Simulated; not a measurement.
# The 3-layer 1T-SnS2 (AA) under a gate, part 2 of 2

How does the 3-layer 1T-SnS2 (AA) take up charge from its gate?

Plane-wave DFT, PBE-D3(BJ), built-in PAW.

So far. Step 10 (Gated layer, added electrons -6×10¹³ per cm²): Against the uncharged case this takes -5.33 V.

### Step 11. Gated layer, added electrons -10×10¹³ per cm²

Input file input.yaml:

```yaml
crystal:
  lattice:
    - [3.6678845806, 0.0, 0.0]
    - [-1.8339422903, 3.1764812249, 0.0]
    - [0.0, 0.0, 55.9940385474]
  atoms:
    - { symbol: S, position: [0.6666666667, 0.3333333333, 0.3696822115] }
    - { symbol: Sn, position: [0.0, 0.0, 0.3961572636] }
    - { symbol: S, position: [0.3333333333, 0.6666666667, 0.4225891768] }
    - { symbol: S, position: [0.6666666667, 0.3333333333, 0.4735828298] }
    - { symbol: Sn, position: [0.0, 0.0, 0.5] }
    - { symbol: S, position: [0.3333333333, 0.6666666667, 0.5264171702] }
    - { symbol: S, position: [0.6666666667, 0.3333333333, 0.5774108232] }
    - { symbol: Sn, position: [0.0, 0.0, 0.6038427364] }
    - { symbol: S, position: [0.3333333333, 0.6666666667, 0.6303177885] }
  periodic: [true, true, false]
  symmetry: { detect: true }
total_charge: 0.11651
kpoints:
  mp_grid: { grid: [48, 48, 1] }
  band_path:
    path: [[0, 0, 0], [0.5, 0, 0], [0.33333333, 0.33333333, 0], [0, 0, 0]]
    npoints: 16
hamiltonian:
  xc: pbe
  dispersion: d3bj
scf:
  occupations: { method: fermi_dirac, width: 0.02585 }
  convergence: { dr2_threshold: 1.0e-10 }
output:
  forces: true
  eigenvalues: true
  dos: { projected: true, e_range: [-3, 3], de: 0.01 }
  write_potential: true
  write_density: true
  volumetric_format: npy
  elf: true
external_charges:
  - { charge: 0, barrier: 10, axis: 3, height: 38.794, sigma: 0.25 }
  - { charge: -0.11651, axis: 3, height: 40.294, sigma: 0.5 }
```

Launch:

```
> dft run input.yaml --threads 4 --pin off --max-ram 16384MiB --backend cpu --events-out ev --progress --plain --runs-dir out
```

Run time: 14 min. Hardware: 4 threads of Arm Neoverse N1, shared host; peak memory 4.2 GiB.

Against the uncharged case this takes -8.38 V.

### Step 12. The series together

This step: plane-wave DFT, PBE-D3(BJ), built-in PAW; charging by gates.

The potential behind each gate is read from every run and counted from the uncharged case.

Voltage on the gate against the layer's Fermi level, from the uncharged case. Gate voltage against added electrons:

| added electrons (10¹³ per cm²) | gate voltage (V) |
| --- | --- |
| -10.00 | -8.38 |
| -6.00 | -5.33 |
| -3.00 | -3.05 |
| -1.00 | -1.49 |
| 0.00 | 0 |
| 1.00 | 1.45 |
| 3.00 | 2.97 |
| 6.00 | 5.17 |
| 10.00 | 8.04 |

Charge step over voltage step between neighbouring densities. Total capacitance against added electrons:

| added electrons (10¹³ per cm²) | total capacitance (µF/cm²) |
| --- | --- |
| -8.00 | 2.10 |
| -4.50 | 2.10 |
| -2.00 | 2.06 |
| -0.50 | 1.08 |
| 0.50 | 1.10 |
| 2.00 | 2.12 |
| 4.50 | 2.18 |
| 8.00 | 2.24 |

Work function of the face away from the gate. Work function of the far face against added electrons:

| added electrons (1e13 /cm²) | work function of the far face (eV) |
| --- | --- |
| -10.00 | 6.47 |
| -6.00 | 6.50 |
| -3.00 | 6.53 |
| -1.00 | 6.55 |
| 0.00 | 5.92 |
| 1.00 | 5.28 |
| 3.00 | 5.29 |
| 6.00 | 5.30 |
| 10.00 | 5.30 |

By hand: 10¹³ electrons per cm² are 0.001 e/Å², which by Gauss's law end a field of 0.181 V/Å. At 10×10¹³ holes per cm² the field towards a gate is 1.810 V/Å, which over the 5 Å from the outer atoms would drop 9.05 V; the run needs 8.38 V.

### Step 13. A changed input

This step: plane-wave DFT, PBE-D3(BJ), built-in PAW, but for the change named below.

A run with a changed input: it repeats the earlier run at 1 × 10¹³ added electrons per cm² with basis.xc_grid to 4, basis.ecutwfc to 22.0 Ry and hamiltonian.dispersion from d3bj to d4.

input.yaml, the sections that differ from step 11:

```yaml
total_charge: -0.011651
kpoints:
  mp_grid: { grid: [48, 48, 1] }
hamiltonian:
  xc: pbe
  dispersion: d4
output:
  forces: true
  eigenvalues: true
  write_potential: true
  write_density: true
  volumetric_format: npy
external_charges:
  - { charge: 0, barrier: 10, axis: 3, height: 38.794, sigma: 0.25 }
  - { charge: 0.011651, axis: 3, height: 40.294, sigma: 0.5 }
basis:
  xc_grid: 4
  ecutwfc: "22.0 Ry"
# crystal, scf: as in step 11
```

Elapsed: 7.2 min, on 4 threads; peak memory 3.1 GiB; 29 min of CPU time.

| quantity | this run | earlier run | difference |
| --- | --- | --- | --- |
| potential beyond the upper barrier and gate, less the barrier, from the Fermi level (eV) | 4.456 | 4.451 | 0.0052 |

Nothing in the table moves by 0.01 in its unit.

The change did no harm here.

### Step 14. Varying the input: basis.ecutrho_ratio = 8

This step: plane-wave DFT, PBE-D3(BJ), built-in PAW.

Another changed input: it repeats the earlier run at 1 × 10¹³ added electrons per cm² with basis.ecutrho_ratio to 8.

Changes to input.yaml since step 13:

```diff
@@ -22,3 +22,3 @@
   xc: pbe
-  dispersion: d4
+  dispersion: d3bj
 scf:
@@ -36,3 +36,2 @@
 basis:
-  xc_grid: 4
-  ecutwfc: "22.0 Ry"
+  ecutrho_ratio: 8
```

It took 12 min on 4 threads; peak memory 4.7 GiB; 46 min of CPU time.

This step gave:

```
energy at zero smearing                                                             : -23491.0087 eV
potential beyond the upper barrier and gate, less the barrier, from the Fermi level : 4.451 eV
```

| quantity | this run | earlier run | difference |
| --- | --- | --- | --- |
| potential beyond the upper barrier and gate, less the barrier, from the Fermi level (eV) | 4.451 | 4.451 | 0 |

Nothing in the table moves by 0.01 in its unit.

### Step 15. Summary of results

```yaml
gap_with_uncharged_gates: 1.46 eV
gate_voltage_at_10x1e13_holes_per_cm2: -8.38 V
gate_voltage_at_10x1e13_electrons_per_cm2: +8.04 V
total_capacitance_near_8x1e13_holes_per_cm2: 2.10 µF/cm²
```

What this shows: Putting 10×10¹³ holes per cm² on the layer takes -8.38 V on the gate; how far the Fermi level moves against the bands is taken for single layers without spin and with an even electron count alone. Between the first holes and the first electrons the voltage runs over 2.94 V: the drop across the plates for that charge, plus the way of the Fermi level through the region of the 1.46 eV gap. The zero of the voltage lies where the smearing puts the uncharged Fermi level. Plates 5 Å apart would give 1.77 µF/cm² in vacuum; the computed total runs from 1.1 to 2.24 µF/cm². A value over that of the plates means that the screening charge has its centre outside the outer atoms; a low density of states works the other way. Few carriers sample few k-points, so the slopes at the lowest densities depend on the mesh and on the temperature. The gates are charged sheets behind model barriers, not atoms. Atoms moved by up to 1.6 Å in the relaxation, so the end structure is to be read from its coordinates and not from the name. Spin-orbit coupling is left out, which matters for the bands of elements this heavy.

[Logs are printed without paths, hosts, clocks, repeated set-up lines and the standing remarks that a program may print on its own settings, such as how far it seeks lower states.]

[Hosts, paths, dates, database ids (printed as entryN), source tags and the programs' standing remarks are cut or masked in the printed files.]

[Maps of the electrostatic potential energy from the program leave out the sawtooth potential of an applied field or a dipole correction, so their vacuum need not be flat; planar profiles and work functions include it.]
